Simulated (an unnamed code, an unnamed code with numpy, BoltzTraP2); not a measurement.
# Carriers in KZnCl3 (invented, perovskite type), part 2 of 3

How do electrons and holes move in KZnCl3 (invented, perovskite type)? Find the band edges, their curvature and the transport coefficients against doping.

unnamed code; DFT PBEsol, scalar-relativistic, plane waves, PAW.

So far, gap on the ground-state mesh (eV): step 2 (a first look on a coarse mesh) 1.08; step 3 (relaxing cell and atoms, k-mesh 6×6×6, smearing width 0.02 eV) 1.54. The relaxed cell has a = 4.867 Å (conventional setting).

## (5) Tight relaxation

The runs that follow take small differences, which need a base closer to rest than an ordinary relaxation gives.

The input, input.yaml:

```yaml
crystal:
  lattice:
    - [4.8666276659, 0.0, 0.0]
    - [0.0, 4.8666276659, 0.0]
    - [0.0, 0.0, 4.8666276659]
  atoms:
    - { symbol: K, position: [0.0, 0.0, 0.0] }
    - { symbol: Zn, position: [0.5, 0.5, 0.5] }
    - { symbol: Cl, position: [0.5, 0.5, 0.0] }
    - { symbol: Cl, position: [0.5, 0.0, 0.5] }
    - { symbol: Cl, position: [0.0, 0.5, 0.5] }
kpoints:
  mp_grid: { grid: [6, 6, 6] }
hamiltonian:
  xc: pbesol
scf:
  occupations: { method: fixed }
output:
  forces: true
  stress: true
  eigenvalues: true
relax:
  adjacent_minimum: "off"
  f_tol: 0.001
  max_steps: 60
  cell: { stress_tol: 0.01 }
```

Launch:

```bash
$ dft run input.yaml --threads 4 --pin off --max-ram 9216MiB --backend cpu --events-out ev --progress --plain --runs-dir out
```

Numbers of over 12 decimals in the logs are rounded to 6 here.

The log of the run:

```text
[...]
Crystal: 5 atoms, lattice volume = 115.262 Å³
Basis set: ecut = 420 eV, 2301 PW (Γ), exchange–correlation on 72×72×72 points (8 copies of the dense FFT grid, shifted against one another)
Bands: 26, of which v1, the nominal top of the filled ones, is band 21 counted from 1 (20 counted from 0)
Symmetry: 48 space group operations
[...]
k-points: 20 of 216
[...]
--- Relaxed structure (1 steps of the walk, 1 accepted, 1 SCFs on fresh bases) ---
[...]
cell:  # Å, volume = 115.2615 Å³
    - [4.8666276659, 0.0, 0.0]
    - [0.0, 4.8666276659, 0.0]
    - [0.0, 0.0, 4.8666276659]
  atoms:
    - { symbol: K, position: [0.0, 0.0, 0.0] }
    - { symbol: Zn, position: [0.5, 0.5, 0.5] }
    - { symbol: Cl, position: [0.5, 0.5, 0.0] }
    - { symbol: Cl, position: [0.5, 0.0, 0.5] }
    - { symbol: Cl, position: [0.0, 0.5, 0.5] }
[key lines of the parts left out:]
SCF converged after 6 iterations
Free energy (F): -7986.436179 eV
Fermi energy:    3.200222 eV
P = ⅓ Tr σ = -0.0065 GPa (-0.065 kbar)
```

Elapsed: 2.4 s, on 4 threads of Intel Xeon Platinum 8259CL at 2.50GHz (Skylake/Cascade Lake), shared host; peak memory 0.51 GiB.

Little changed from the start: no atom moved by 0.005 Å and no cell edge by 0.1 %.

This step gave:

```
pressure : -0.006481 GPa
```

## (6) Band mesh and path

A mesh of 10×10×10 points at fixed density shows where the extrema lie and feeds the interpolation.

input.yaml, the sections that differ from step 5:

```yaml
kpoints:
  mp_grid: { grid: [6, 6, 6] }
  band_path:
    path:
      - [[0.0, 0.0, 0.0], [0.0, 0.5, 0.0], [0.5, 0.5, 0.0], [0.0, 0.0, 0.0], [0.5, 0.5, 0.5], [0.0, 0.5, 0.0]]
      - [[0.5, 0.5, 0.5], [0.5, 0.5, 0.0]]
    npoints: 8
scf:
  occupations: { method: gaussian, width: 0.01 }
  n_extra_bands: 11
output:
  eigenvalues: true
  boltztrap: { nscf_kmesh: [10, 10, 10] }
checkpoint:
  read: start.run
  write: ck
  compress: false
  write_wavefunctions: false
  write_every: 100000
# crystal, hamiltonian: as in step 5
# relax: removed
```

The log of the run:

```text
Warning: checkpoint.read: basis.xc_grid differs: saved 2, current 1 (points along each axis for each point of the dense box; where the key is left out runs that use forces, runs that use the stress, dielectric runs by a finite field, finite-displacement phonons, runs of phonons.displacement_patterns under a GGA or a meta-GGA, phonons by method: dfpt, dielectric runs by the response, runs on support functions, runs on [...]
[...]
Crystal: 5 atoms, lattice volume = 115.262 Å³
Basis set: ecut = 420 eV, 2301 PW (Γ)
Bands: 32, of which v1, the nominal top of the filled ones, is band 21 counted from 1 (20 counted from 0)
Symmetry: 48 space group operations
[...]
k-points: 20 of 216
[...]
SCF iter   3: F=-7986.436213 eV  HF=-7986.436213 eV  |F-HF|=8.82e-11  |Δ(HF+E_count)|=  4.55e-12  Δρ=3.10e-7  dr2=5.61e-11  ethr=1.00e-12  ⟨swp⟩=1.1  Hψ=1535  notcnv=0
SCF 1 converged in 3 iterations: F = -7986.436213 eV  dr2 = 5.61e-11
[...]
NSCF: frozen V_eff on 50 k-points
[...]
SCF converged after 3 iterations
Free energy (F): -7986.436213 eV
[...]
Internal energy: -7986.436213 eV  (E = F + TS)
E sigma→0 (E₀):  -7986.436213 eV
Fermi energy:    3.970938 eV
[...]
--- Band table (eV; the first three rows and the last of 20) ---
  k-point 0: bands = [... 17 lower, 2.3451, 2.6684, 2.6684, 2.6684, 4.7416, 8.6202, 10.0758, 10.0758, ... 7 higher]
  k-point 1: bands = [... 17 lower, 2.2943, 2.2943, 2.6120, 2.6120, 5.4089, 8.9990, 10.2870, 10.4084, ... 7 higher]
  k-point 2: bands = [... 17 lower, 2.1643, 2.1643, 2.5237, 2.5237, 6.8109, 9.9062, 10.7433, 11.1791, ... 7 higher]
  k-point 19: bands = [... 17 lower, 3.1803, 3.2002, 3.2002, 3.2002, 9.4426, 9.4426, 9.4426, 9.7928, ... 7 higher]
```

Wall time 3.3 s (4 threads); peak memory 0.5 GiB; 12 s of CPU time.

The electronic bands at the labelled points (eV, zero at the Fermi level of the run; v1 is the highest filled band, c1 the lowest empty one):

| point | v4 | v3 | v2 | v1 | c1 | c2 | c3 |
| --- | --- | --- | --- | --- | --- | --- | --- |
| Γ | -1.63 | -1.30 | -1.30 | -1.30 | 0.77 | 4.65 | 6.11 |
| halfway | -1.74 | -1.74 | -1.41 | -1.41 | 2.10 | 5.45 | 6.54 |
| X | -1.89 | -1.89 | -1.48 | -1.48 | 3.84 | 6.61 | 6.82 |
| halfway | -1.92 | -1.70 | -1.28 | -1.17 | 4.36 | 7.00 | 7.34 |
| M | -1.95 | -1.95 | -0.81 | -0.79 | 5.84 | 6.62 | 6.62 |
| halfway | -1.80 | -1.58 | -1.52 | -1.10 | 2.87 | 6.07 | 7.08 |
| Γ | -1.63 | -1.30 | -1.30 | -1.30 | 0.77 | 4.65 | 6.11 |
| halfway | -2.21 | -1.23 | -1.10 | -1.10 | 3.38 | 6.32 | 7.28 |
| R | -0.79 | -0.77 | -0.77 | -0.77 | 5.47 | 5.47 | 5.47 |
| halfway | -1.41 | -1.32 | -1.15 | -1.08 | 4.67 | 6.55 | 6.81 |
| X | -1.89 | -1.89 | -1.48 | -1.48 | 3.84 | 6.61 | 6.82 |
| jump to R | -0.79 | -0.77 | -0.77 | -0.77 | 5.47 | 5.47 | 5.47 |
| halfway | -1.21 | -1.21 | -0.80 | -0.78 | 5.84 | 6.03 | 6.03 |
| M | -1.95 | -1.95 | -0.81 | -0.79 | 5.84 | 6.62 | 6.62 |

The path shows an indirect gap of 1.54 eV (valence top at R, conduction bottom at Γ). The least direct gap is 2.07 eV.

## (7) Curvature at the band edges

The curvature is taken from levels at small steps around each extremum, in 13 directions and at two step lengths.

input.yaml, the sections that differ from step 6:

```yaml
kpoints:
  mp_grid: { grid: [6, 6, 6] }
output:
  eigenvalues: true
  eigenstates:
    kpoints:
      - [0.0, 0.0, 0.0]
      - [0.006196383, 0.0, 0.0]
      - [0.0, 0.006196383, 0.0]
      - [0.0, 0.0, 0.006196383]
      - [0.004381504, 0.004381504, 0.0]
      - [0.004381504, -0.004381504, 0.0]
      - [0.004381504, 0.0, 0.004381504]
      - [0.004381504, 0.0, -0.004381504]
      [... 98 more points cut here ...]
# crystal, hamiltonian, scf, checkpoint: as in step 6
```

The log of the run:

```text
[...]
Crystal: 5 atoms, lattice volume = 115.262 Å³
Basis set: ecut = 420 eV, 2301 PW (Γ)
Bands: 32, of which v1, the nominal top of the filled ones, is band 21 counted from 1 (20 counted from 0)
Symmetry: 48 space group operations
[...]
k-points: 20 of 216
[...]
SCF iter   3: F=-7986.436213 eV  HF=-7986.436213 eV  |F-HF|=8.82e-11  |Δ(HF+E_count)|=  4.55e-12  Δρ=3.10e-7  dr2=5.61e-11  ethr=1.00e-12  ⟨swp⟩=1.1  Hψ=1535  notcnv=0
SCF 1 converged in 3 iterations: F = -7986.436213 eV  dr2 = 5.61e-11
[...]
SCF converged after 3 iterations
Free energy (F): -7986.436213 eV
[...]
Internal energy: -7986.436213 eV  (E = F + TS)
E sigma→0 (E₀):  -7986.436213 eV
Fermi energy:    3.970938 eV
[...]
--- Band table (eV; the first three rows and the last of 20) ---
  k-point 0: bands = [... 17 lower, 2.3451, 2.6684, 2.6684, 2.6684, 4.7416, 8.6202, 10.0758, 10.0758, ... 7 higher]
  k-point 1: bands = [... 17 lower, 2.2943, 2.2943, 2.6120, 2.6120, 5.4089, 8.9990, 10.2870, 10.4084, ... 7 higher]
  k-point 2: bands = [... 17 lower, 2.1643, 2.1643, 2.5237, 2.5237, 6.8109, 9.9062, 10.7433, 11.1791, ... 7 higher]
  k-point 19: bands = [... 17 lower, 3.1803, 3.2002, 3.2002, 3.2002, 9.4426, 9.4426, 9.4426, 9.7928, ... 7 higher]
```

Run time: 3.9 s. Hardware: 4 threads; peak memory 0.55 GiB; 14 s of CPU time.

This step gave:

| Item | Value |
| --- | --- |
| gap | 1.541 eV |
| least direct gap at the extrema | 2.073 eV |

Principal masses from central differences at 0.008 and 0.03 1/Å; none where several bands meet, where no mass tensor could be fitted or where the gap at the point is too small for a parabola. Band extrema:

| band | point | k1 | k2 | k3 | valleys in the zone | degeneracy | E - E_VBM (eV) | direct gap there (eV) | m1 (m_e) | m2 (m_e) | m3 (m_e) | DOS mass of one valley (m_e) | conductivity mass (m_e) | non-parabolicity (1/eV) |
| --- | --- | --- | --- | --- | --- | --- | --- | --- | --- | --- | --- | --- | --- | --- |
| conduction | Γ | 0 | 0 | 0 | 1 | 1 | 1.541 | 2.073 | 0.225 | 0.225 | 0.225 | 0.225 | 0.225 | - |
| valence | R | -0.5 | -0.5 | -0.5 | 1 | 3 | 0 | 6.242 | - | - | - | - | - | - |

Cartesian directions of the cell. Directional masses, by row:

| band | point | branch from the edge | offset from the edge (eV) | m along 100 (m_e) | m along 010 (m_e) | m along 001 (m_e) | m along 110 (m_e) | m along 101 (m_e) | m along 011 (m_e) | m along 111 (m_e) |
| --- | --- | --- | --- | --- | --- | --- | --- | --- | --- | --- |
| conduction | Γ | 1 | 0 | 0.225 | 0.225 | 0.225 | 0.225 | 0.225 | 0.225 | 0.225 |
| valence | R | 1 | 0 | 27.1 | 27.1 | 27.1 | 2.52 | 2.52 | 2.52 | 1.94 |
| valence | R | 2 | 0 | 0.776 | 0.776 | 0.776 | 1.08 | 1.08 | 1.08 | 1.1 |
| valence | R | 3 | 0 | 0.776 | 0.776 | 0.776 | 0.911 | 0.911 | 0.911 | 1.1 |

The band alignment (eV, zero at the valence-band maximum):

|  | energy (eV) |
| --- | --- |
| conduction Γ | 1.54 |
| valence R | 0.00 |
| valence R | 0.00 |
| valence R | 0.00 |

The refined gap is 1.541 eV, within a few meV of the value on the ground-state mesh. The valence top is threefold here, which spin–orbit coupling would split.

## (8) Transport from the interpolated bands

The bands are interpolated by star functions and summed on a fine mesh. With rigid bands and one relaxation time τ, the Seebeck coefficient is free of τ and the conductivities scale with it.

This step: DFT PBEsol, scalar-relativistic, plane waves, PAW (unnamed code with numpy post-processing).

Numbers from this step:

| Quantity | Value |
| --- | --- |
| hole density-of-states mass at 300 K | 8.63 m_e, all valleys |
| electron density-of-states mass at 300 K | 0.224 m_e, all valleys; rough where light |
| gap used | 1.541 eV |

Rigid bands, constant relaxation time; rows that the mesh does not resolve are left out; x, y and z agree. Transport, by row, the first 40 of 45 rows:

| T (K) | doping (cm^-3, + holes) | mu - E_VBM (eV) | S x (uV/K) | sigma/tau x (1/(Ω m s)) | kappa_e/tau x (W/(m K s)) | S² sigma/tau x (W/(m K² s)) | R_H, B along z (cm³/C) | Lorenz number (1e-8 V²/K²) | conductivity mass (m_e) | minority/majority carriers | mean S with tau ~ 1/DOS (uV/K) |
| --- | --- | --- | --- | --- | --- | --- | --- | --- | --- | --- | --- |
| 300 | -1.00e21 | 2.711 | -10 | 7.30e19 | 5.23e14 | 7.33e9 | -0.00611 | 2.39 | 0.386 | 1.80e-46 | -3.6 |
| 300 | -3.00e20 | 2.141 | -19.4 | 2.68e19 | 1.94e14 | 1.01e10 | -0.0207 | 2.41 | 0.315 | 2.30e-36 | -14.4 |
| 300 | -1.00e20 | 1.854 | -34.4 | 1.01e19 | 7.34e13 | 1.20e10 | -0.0626 | 2.41 | 0.278 | 4.60e-31 | -19.4 |
| 300 | -3.00e19 | 1.687 | -70.6 | 3.35e18 | 2.27e13 | 1.67e10 | -0.208 | 2.25 | 0.252 | 9.70e-28 | -42.4 |
| 300 | -3.00e18 | 1.554 | -213.4 | 3.60e17 | 2.09e12 | 1.64e10 | -2.08 | 1.93 | 0.235 | 1.60e-24 | -171.7 |
| 300 | -1.00e18 | 1.519 | -302.2 | 1.21e17 | 6.82e11 | 1.11e10 | -6.26 | 1.88 | 0.233 | 1.90e-23 | -257.1 |
| 300 | -1.00e17 | 1.457 | -497.9 | 1.21e16 | 6.75e10 | 3.01e9 | -62.6 | 1.85 | 0.232 | 2.10e-21 | -450.9 |
| 300 | 1.00e17 | 0.2264 | 981.9 | 1.66e15 | 8.34e9 | 1.60e9 | 51.4 | 1.67 | 1.69 | 2.20e-21 | 944.3 |
| 300 | 1.00e18 | 0.1669 | 783.5 | 1.66e16 | 8.34e10 | 1.02e10 | 5.14 | 1.67 | 1.69 | 2.20e-23 | 745.9 |
| 300 | 3.00e18 | 0.1384 | 688.9 | 4.99e16 | 2.50e11 | 2.37e10 | 1.71 | 1.67 | 1.69 | 2.40e-24 | 651.3 |
| 300 | 1.00e19 | 0.1072 | 585.2 | 1.66e17 | 8.34e11 | 5.69e10 | 0.514 | 1.67 | 1.69 | 2.20e-25 | 547.9 |
| 300 | 3.00e19 | 0.0786 | 490.7 | 4.99e17 | 2.50e12 | 1.20e11 | 0.171 | 1.67 | 1.69 | 2.40e-26 | 454 |
| 300 | 1.00e20 | 0.0466 | 387.5 | 1.66e18 | 8.36e12 | 2.50e11 | 0.0514 | 1.67 | 1.69 | 2.10e-27 | 353 |
| 300 | 3.00e20 | 0.0158 | 294.3 | 5.00e18 | 2.52e13 | 4.33e11 | 0.0171 | 1.68 | 1.69 | 2.10e-28 | 265.3 |
| 300 | 1.00e21 | -0.0238 | 194.6 | 1.67e19 | 8.62e13 | 6.34e11 | 0.00512 | 1.72 | 1.68 | 1.40e-29 | 178.9 |
| 600 | -3.00e20 | 2.137 | -36.3 | 2.67e19 | 3.81e14 | 3.52e10 | -0.0207 | 2.38 | 0.317 | 6.70e-18 | -18.1 |
| 600 | -1.00e20 | 1.846 | -67.8 | 1.01e19 | 1.37e14 | 4.63e10 | -0.0625 | 2.27 | 0.28 | 5.60e-15 | -39.7 |
| 600 | -3.00e19 | 1.671 | -128.7 | 3.27e18 | 4.07e13 | 5.42e10 | -0.208 | 2.07 | 0.258 | 5.50e-13 | -87.1 |
| 600 | -1.00e19 | 1.575 | -205.3 | 1.13e18 | 1.32e13 | 4.76e10 | -0.626 | 1.95 | 0.25 | 1.10e-11 | -158.9 |
| 600 | -3.00e18 | 1.498 | -301.6 | 3.44e17 | 3.88e12 | 3.12e10 | -2.09 | 1.88 | 0.246 | 1.60e-10 | -252.7 |
| 600 | -1.00e18 | 1.437 | -394 | 1.15e17 | 1.29e12 | 1.79e10 | -6.26 | 1.86 | 0.245 | 1.50e-9 | -344.2 |
| 600 | -1.00e17 | 1.316 | -591.4 | 1.15e16 | 1.28e11 | 4.03e9 | -62.6 | 1.85 | 0.245 | 1.60e-7 | -541.1 |
| 600 | 1.00e17 | 0.506 | 1045 | 1.67e15 | 1.41e10 | 1.83e9 | 49.3 | 1.41 | 1.69 | 1.60e-7 | 1032 |
| 600 | 1.00e18 | 0.3869 | 846.6 | 1.67e16 | 1.41e11 | 1.20e10 | 4.93 | 1.41 | 1.69 | 1.60e-9 | 834.1 |
| 600 | 3.00e18 | 0.3301 | 752 | 5.02e16 | 4.24e11 | 2.84e10 | 1.64 | 1.41 | 1.69 | 1.80e-10 | 739.4 |
| 600 | 1.00e19 | 0.2678 | 648.2 | 1.67e17 | 1.41e12 | 7.02e10 | 0.493 | 1.41 | 1.69 | 1.60e-11 | 635.7 |
| 600 | 3.00e19 | 0.2108 | 553.5 | 5.02e17 | 4.25e12 | 1.54e11 | 0.164 | 1.41 | 1.69 | 1.80e-12 | 541.2 |
| 600 | 1.00e20 | 0.1478 | 449.8 | 1.67e18 | 1.42e13 | 3.38e11 | 0.0493 | 1.41 | 1.69 | 1.60e-13 | 437.8 |
| 600 | 3.00e20 | 0.0889 | 355.2 | 5.02e18 | 4.28e13 | 6.33e11 | 0.0164 | 1.42 | 1.69 | 1.70e-14 | 344 |
| 600 | 1.00e21 | 0.0192 | 251.6 | 1.67e19 | 1.46e14 | 1.06e12 | 0.00489 | 1.45 | 1.68 | 1.30e-15 | 242.8 |
| 900 | -3.00e20 | 2.129 | -54.1 | 2.65e19 | 5.52e14 | 7.74e10 | -0.0208 | 2.32 | 0.319 | 1.20e-11 | -25.3 |
| 900 | -1.00e20 | 1.832 | -98.3 | 9.90e18 | 1.92e14 | 9.56e10 | -0.0626 | 2.16 | 0.285 | 1.70e-9 | -60.1 |
| 900 | -3.00e19 | 1.643 | -172.7 | 3.18e18 | 5.68e13 | 9.48e10 | -0.209 | 1.98 | 0.266 | 6.40e-8 | -124.8 |
| 900 | -1.00e19 | 1.526 | -256.5 | 1.09e18 | 1.86e13 | 7.15e10 | -0.627 | 1.9 | 0.259 | 8.70e-7 | -205.1 |
| 900 | -3.00e18 | 1.421 | -356 | 3.30e17 | 5.54e12 | 4.18e10 | -2.09 | 1.87 | 0.257 | 1.10e-5 | -303.2 |
| 900 | -1.00e18 | 1.332 | -449.4 | 1.10e17 | 1.85e12 | 2.23e10 | -6.27 | 1.86 | 0.256 | 1.00e-4 | -396.1 |
| 900 | -1.00e17 | 1.153 | -643.1 | 1.12e16 | 2.55e11 | 4.62e9 | -61.9 | 2.54 | 0.255 | 0.01 | -592.9 |
| 900 | 1.00e17 | 0.7997 | 934.3 | 1.76e15 | 4.61e11 | 1.54e9 | 15.1 | 29.1 | 1.62 | 0.011 | -830.4 |
| 900 | 1.00e18 | 0.6219 | 875.9 | 1.63e16 | 2.36e11 | 1.25e10 | 4.75 | 1.61 | 1.73 | 1.10e-4 | 642.2 |
| 900 | 3.00e18 | 0.5367 | 782.6 | 4.88e16 | 5.80e11 | 2.99e10 | 1.6 | 1.32 | 1.73 | 1.20e-5 | 744.9 |

Mean of the diagonal. The Seebeck coefficient by p-type doping:

| p-type doping (cm^-3) | 300 K (μV/K) | 600 K (μV/K) | 900 K (μV/K) |
| --- | --- | --- | --- |
| 1.0e17 | 982 | 1045 | 934 |
| 1.0e18 | 784 | 847 | 876 |
| 3.0e18 | 689 | 752 | 783 |
| 1.0e19 | 585 | 648 | 679 |
| 3.0e19 | 491 | 554 | 584 |
| 1.0e20 | 388 | 450 | 480 |
| 3.0e20 | 294 | 355 | 386 |
| 1.0e21 | 195 | 252 | 282 |

The density of states has structure finer than the step of the table below, so its rows give means over 0.1 eV, whole bins alone (the curve runs from -1.5 to 3.04 eV). Peaks (eV: height): -1.42: 5.48, -1.10: 9.80, -0.80: 8.52, -0.52: 9.62.

Density of states against energy, zero at the valence-band maximum; means over each step:

energy (eV), density of states (states/eV/cell) and a bar:
```
     -1.4       4.70 ################
     -1.3       3.35 ###########
     -1.2       3.50 ############
     -1.1       8.29 ############################
     -1.0       7.37 #########################
     -0.9       5.78 ###################
     -0.8       7.42 #########################
     -0.7       8.89 ##############################
     -0.6       8.96 ##############################
     -0.5       8.71 #############################
     -0.4       7.26 ########################
     -0.3       6.17 #####################
     -0.2       5.95 ####################
     -0.1       5.83 ####################
      0.0       1.67 ######
      0.1       0.00 
      0.2       0.00 
      0.3       0.00 
      0.4       0.00 
      0.5       0.00 
      0.6       0.00 
      0.7       0.00 
      0.8       0.00 
      0.9       0.00 
      1.0       0.00 
      1.1       0.00 
      1.2       0.00 
      1.3       0.00 
      1.4       0.00 
      1.5       0.00 
      1.6       0.02 
      1.7       0.04 
      1.8       0.05 
      1.9       0.07 
      2.0       0.08 
      2.1       0.09 
      2.2       0.11 
      2.3       0.12 
      2.4       0.14 
      2.5       0.15 #
      2.6       0.17 #
      2.7       0.18 #
      2.8       0.20 #
      2.9       0.21 #
```

Settings: bands on 10×10×10 points, 416 star functions (5 a point), sums on 70×70×70; no shift of the gap.

The thermal density-of-states mass of electrons, 0.22 mₑ, agrees with 0.23 mₑ from the curvature and the valley count.

[end of part 2 of 3]

[Launcher and loader lines and one remark on files are left out of these logs.]

[Logs are printed without paths, hosts, clocks, repeated set-up lines and the standing remarks that a program may print on its own settings, such as how far it seeks lower states.]

[Hosts, paths, dates, database ids (printed as entryN), source tags and the programs' standing remarks are cut or masked in the printed files.]
